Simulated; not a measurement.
# Simulated STM of Au(100)-(3x1)-C, top site, part 4 of 4

Aim: Tersoff-Hamann images and vacuum spectra of Au(100)-(3x1)-C, top site.

Plane-wave DFT, PBE-D3(BJ), built-in PAW (the session's first sound run).

So far, work function, upper face (eV): step 2 (relaxation, PBE D3(BJ)) 5.78; step 3 (images and spectra, PBE D3(BJ)) 5.80; step 4 (another functional: hamiltonian.xc = "rpbe") 5.66; step 5 (another functional: hamiltonian.xc = "r2scan") 5.85.

### Step 7. The same run with other settings: basis.ecutwfc = "29.4 Ry"

Level of this step: plane-wave DFT, PBE-D3(BJ), built-in PAW; Tersoff-Hamann images.

Another changed input: it repeats the earlier run that gave the images with basis.ecutwfc to 29.4 Ry; its output block differs too.

File input.yaml:

```yaml
crystal:
  lattice:
    - [8.6549870017, 0.0, 0.0]
    - [0.0, 2.8849956672, 0.0]
    - [0.0, 0.0, 25.2819842738]
  atoms:
    - { symbol: Au, position: [0.16666667, 0.5, 0.3362077876] }
    - { symbol: Au, position: [0.5, 0.5, 0.3362077876] }
    - { symbol: Au, position: [0.83333333, 0.5, 0.3362077876] }
    - { symbol: Au, position: [0.0, 0.0, 0.4168976567] }
    - { symbol: Au, position: [0.33333333, 0.0, 0.4168976567] }
    - { symbol: Au, position: [0.66666667, 0.0, 0.4168976567] }
    - { symbol: Au, position: [0.163876293, 0.5, 0.499688714] }
    - { symbol: Au, position: [0.5, 0.5, 0.498633638] }
    - { symbol: Au, position: [0.836123707, 0.5, 0.499688714] }
    - { symbol: Au, position: [0.0, 0.0, 0.5864856065] }
    - { symbol: Au, position: [0.33640219, 0.0, 0.5812869588] }
    - { symbol: Au, position: [0.66359781, 0.0, 0.5812869588] }
    - { symbol: C, position: [0.0, 0.0, 0.66075911] }
kpoints:
  mp_grid: { grid: [8, 20, 1] }
hamiltonian:
  xc: pbe
  dispersion: d3bj
scf:
  occupations: { method: fermi_dirac, width: 0.05 }
  convergence: { dr2_threshold: 1.0e-09 }
  n_extra_bands: 26
efield:
  axis: 3
  dipole_correction: true
  ramp_position: 0.97
  ramp_width: 0.06
output:
  band_densities: [{ e_range: [-0.4, 0] }, { e_range: [0, 0.4] }]
  write_potential: true
  write_density: true
  volumetric_format: npy
basis:
  ecutwfc: "29.4 Ry"
```

The run is started by

```console
$ dft run input.yaml --threads 4 --pin off --max-ram 12288MiB --backend cpu --events-out ev --progress --plain --runs-dir out
```

Numbers of over 12 decimals in the logs are rounded to 6 here.

What it wrote:

```text
Warning: basis.ecutwfc = 400.007378 eV is below the records' recommended 420 eV, and the density's cutoff is lower with it unless basis.ecutrho_ratio is high enough to keep the records' density cutoff: compare with a run at a higher cutoff
[...]
Crystal: 13 atoms, lattice volume = 631.281 Å³
Basis set: ecut = 400.007378 eV, 11475 PW (Γ)
Bands: 142, of which v1, the nominal top of the filled ones, is band 116 counted from 1 (115 counted from 0)
Symmetry: 4 space group operations
[...]
k-points: 55 of 160
[...]
SCF iter   1: F=—  HF=-158040.911025 eV  |F-HF|=—  |Δ(HF+E_count)|=         —  Δρ=3.43e-3  dr2=9.15e-1  ethr=1.77e-3  p=-0.158 e·Å  D=-4.52e-2 V/Å  ΔV_dip=1.14 eV  dr2_dipole=4.62e-1  V_vac-E_F(+/−)=5.85/4.70 eV  ⟨swp⟩=7.7  Hψ=33938  notcnv=0  defer=520
[...]
SCF iter  11: F=-158040.891232 eV  HF=-158040.891232 eV  |F-HF|=3.49e-10  |Δ(HF+E_count)|=   2.71e-9  Δρ=1.08e-7  dr2=9.35e-11  ethr=1.00e-12  p=-0.094 e·Å  D=-2.69e-2 V/Å  ΔV_dip=0.68 eV  dr2_dipole=2.13e-12  V_vac-E_F(+/−)=5.80/5.12 eV  ⟨swp⟩=3.4  Hψ=16597  notcnv=0
SCF 1 converged in 11 iterations: F = -158040.891232 eV  dr2 = 9.35e-11
[...]
SCF converged after 11 iterations
Free energy (F): -158040.891232 eV
[...]
Internal energy: -158040.848179 eV  (E = F + TS)
E sigma→0 (E₀):  -158040.869705 eV
Entropy (-TS):   -0.043053 eV (-3.312 meV/atom)
Fermi energy:    3.153682 eV
Dipole field:    D = -0.026854 V/Å  (p = -0.093684 e·Å, saw-weighted, corrected)
Work function:   Φ+ = 5.7975 eV   Φ− = 5.1186 eV
[...]
--- Band table (eV; the first three rows and the last of 55) ---
  k-point 0: bands = [... 112 lower, 1.3094, 1.3348, 1.3720, 1.4196, 1.9392, 2.3678, 2.6941, 3.7825, ... 22 higher]
  k-point 1: bands = [... 112 lower, 1.2949, 1.3106, 1.3636, 1.3995, 2.0354, 2.4675, 2.8036, 3.8083, ... 22 higher]
  k-point 2: bands = [... 112 lower, 1.2420, 1.3459, 1.3545, 1.4364, 2.2652, 2.7068, 3.0817, 3.8824, ... 22 higher]
  k-point 54: bands = [... 112 lower, 3.5689, 3.6469, 3.8093, 3.8425, 4.3476, 4.4885, 4.4907, 4.8160, ... 22 higher]
--- Band densities, each state counted as filled ---
  window                                       electrons  max residual (eV)  cut levels
  e_range: [-0.4, 0]                            2.025000             2.7e-6           0
  e_range: [0, 0.4]                             2.000000             7.2e-5           0
```

Elapsed: 3.1 min, on 4 threads of Arm Neoverse V2, shared host; peak memory 4.9 GiB; 12 min of CPU time.

This step gave:

| Quantity | Value |
| --- | --- |
| energy at zero smearing | -158040.8697 eV |
| work function, upper face | 5.798 eV |
| work function, lower face | 5.119 eV |
| dipole along the normal | -0.09368 e·Å |
| decay constant at -0.4 V | 1.399 Å⁻¹ |
| decay constant at +0.4 V | 1.402 Å⁻¹ |
| step between the vacuum levels | 0.6789 eV |

Tip height over the top atom over a1 and a2. Constant current at the density 1.093e-05 e/Å^3, sample bias -0.4 V.

Ten even steps from '_' (1.79 Å) to '@' (3.40 Å):
```
@@@@@@@@%%%%##**==--::..______________..::--==**##%%%%@@@@@@
@@@@@@@@%%%%##**==--::..______________..::--==**##%%%%@@@@@@
@@@@@@@@%%%%##**==--....______________....--==**##%%%%@@@@@@
@@@@@@@@%%%%##++==--....______________....--==++##%%%%@@@@@@
@@@@@@@@%%%%##++==--....______________....--==++##%%%%@@@@@@
@@@@@@@@%%####++==--..__________________..--==++####%%@@@@@@
@@@@@@@@%%####++==--..__________________..--==++####%%@@@@@@
@@@@@@@@%%####++==--..__________________..--==++####%%@@@@@@
@@@@@@@@%%####++==--..__________________..--==++####%%@@@@@@
@@@@@@@@%%####++==--..__________________..--==++####%%@@@@@@
@@@@@@@@%%####++==--..__________________..--==++####%%@@@@@@
@@@@@@@@%%####++==--..__________________..--==++####%%@@@@@@
@@@@@@@@%%####++==--..__________________..--==++####%%@@@@@@
@@@@@@@@%%####++==--..__________________..--==++####%%@@@@@@
@@@@@@@@%%%%##++==--....______________....--==++##%%%%@@@@@@
@@@@@@@@%%%%##++==--....______________....--==++##%%%%@@@@@@
@@@@@@@@%%%%##**==--....______________....--==**##%%%%@@@@@@
@@@@@@@@%%%%##**==--::..______________..::--==**##%%%%@@@@@@
@@@@@@@@%%%%##**==--::..______________..::--==**##%%%%@@@@@@
@@@@@@@@%%%%##**==--::..______________..::--==**##%%%%@@@@@@
```
Columns: a1 from 0 to 0.967; rows upwards: a2 from 0 to 0.95.

Tip height over the top atom over a1 and a2. Constant current at the density 9.931e-06 e/Å^3, sample bias +0.4 V.

Ten even steps from '_' (1.77 Å) to '@' (3.40 Å):
```
@@@@@@@@@@%%##**++==::..______________..::==++**##%%@@@@@@@@
@@@@@@@@%%%%##**++==::..______________..::==++**##%%%%@@@@@@
@@@@@@@@%%%%##**++==::..______________..::==++**##%%%%@@@@@@
@@@@@@@@%%%%##**++==::..______________..::==++**##%%%%@@@@@@
@@@@@@@@%%%%##**++==::..______________..::==++**##%%%%@@@@@@
@@@@@@@@%%%%##**++--::..______________..::--++**##%%%%@@@@@@
@@@@@@@@%%%%##**++--::..______________..::--++**##%%%%@@@@@@
@@@@@@%%%%####**++--::..______________..::--++**####%%%%@@@@
@@@@@@%%%%####**++--::..______________..::--++**####%%%%@@@@
@@@@@@%%%%####**++--::..______________..::--++**####%%%%@@@@
@@@@@@%%%%####**++--::..______________..::--++**####%%%%@@@@
@@@@@@%%%%####**++--::..______________..::--++**####%%%%@@@@
@@@@@@@@%%%%##**++--::..______________..::--++**##%%%%@@@@@@
@@@@@@@@%%%%##**++--::..______________..::--++**##%%%%@@@@@@
@@@@@@@@%%%%##**++==::..______________..::==++**##%%%%@@@@@@
@@@@@@@@%%%%##**++==::..______________..::==++**##%%%%@@@@@@
@@@@@@@@%%%%##**++==::..______________..::==++**##%%%%@@@@@@
@@@@@@@@%%%%##**++==::..______________..::==++**##%%%%@@@@@@
@@@@@@@@@@%%##**++==::..______________..::==++**##%%@@@@@@@@
@@@@@@@@@@%%##**++==::..______________..::==++**##%%@@@@@@@@
```
Columns: a1 from 0 to 0.967; rows upwards: a2 from 0 to 0.95.

| quantity | this run | earlier run | difference |
| --- | --- | --- | --- |
| work function, upper face (eV) | 5.798 | 5.798 | -2.8e-4 |
| work function, lower face (eV) | 5.119 | 5.119 | -2.2e-5 |
| dipole along the normal (e·Å) | -0.09368 | -0.09372 | 3.5e-5 |
| decay constant at -0.4 V (Å⁻¹) | 1.399 | 1.399 | -4.0e-5 |
| corrugation at -0.4 V, setpoint from 3 Å (Å) | 1.610 | 1.610 | -1.6e-5 |
| decay constant at +0.4 V (Å⁻¹) | 1.402 | 1.402 | -5.7e-5 |
| corrugation at +0.4 V, setpoint from 3 Å (Å) | 1.633 | 1.633 | 2.1e-5 |

Nothing in the table moves by 0.01 in its unit (for the dipole 0.5 % and 5e-5 e·Å).

### Step 8. Outcome

- work function: 5.80 eV
- filled states, sample bias -0.05 V, setpoint the mean density at 5 Å: corrugation 1.2 Å, highest over C
- filled states, sample bias -0.4 V, setpoint the mean density at 3 Å: corrugation 1.6 Å, highest over C
- filled states, sample bias -0.4 V, setpoint the mean density at 5 Å: corrugation 1.4 Å, highest over C
- filled states, sample bias -1.2 V, setpoint the mean density at 3 Å: corrugation 1.6 Å, highest over C
- filled states, sample bias -1.2 V, setpoint the mean density at 5 Å: corrugation 1.3 Å, highest over C
- empty states, sample bias +0.05 V, setpoint the mean density at 3 Å: corrugation 1.6 Å, highest over C
- empty states, sample bias +0.05 V, setpoint the mean density at 5 Å: corrugation 1.6 Å, highest over C
- empty states, sample bias +0.4 V, setpoint the mean density at 3 Å: corrugation 1.6 Å, highest over C
- empty states, sample bias +0.4 V, setpoint the mean density at 5 Å: corrugation 1.3 Å, highest over C
- empty states, sample bias +1.2 V, setpoint the mean density at 3 Å: corrugation 1.3 Å, highest over C
- empty states, sample bias +1.2 V, setpoint the mean density at 5 Å: corrugation 0.80 Å, highest over C

In words: The bright spots lie over C in the filled states and over C in the empty states, with corrugations from 0.80 to 1.6 Å. Between 3 and 5 Å the density falls as exp(−2κz) with κ from 1.32 to 1.41 Å⁻¹, so the current drops by a factor of 14 to 17 per ångström. Windows of 0.1 eV or less hold few states of the mesh, so their images are sensitive to sampling. The Tersoff-Hamann model takes an s-wave tip and leaves out forces between tip and sample. The in-plane cell was held at the value typed in, not relaxed. Spin-orbit coupling is left out, which matters for the bands of elements this heavy.

[Logs are printed without paths, hosts, clocks, repeated set-up lines and the standing remarks that a program may print on its own settings, such as how far it seeks lower states.]

[Hosts, paths, dates, database ids (printed as entryN), source tags and the programs' standing remarks are cut or masked in the printed files.]
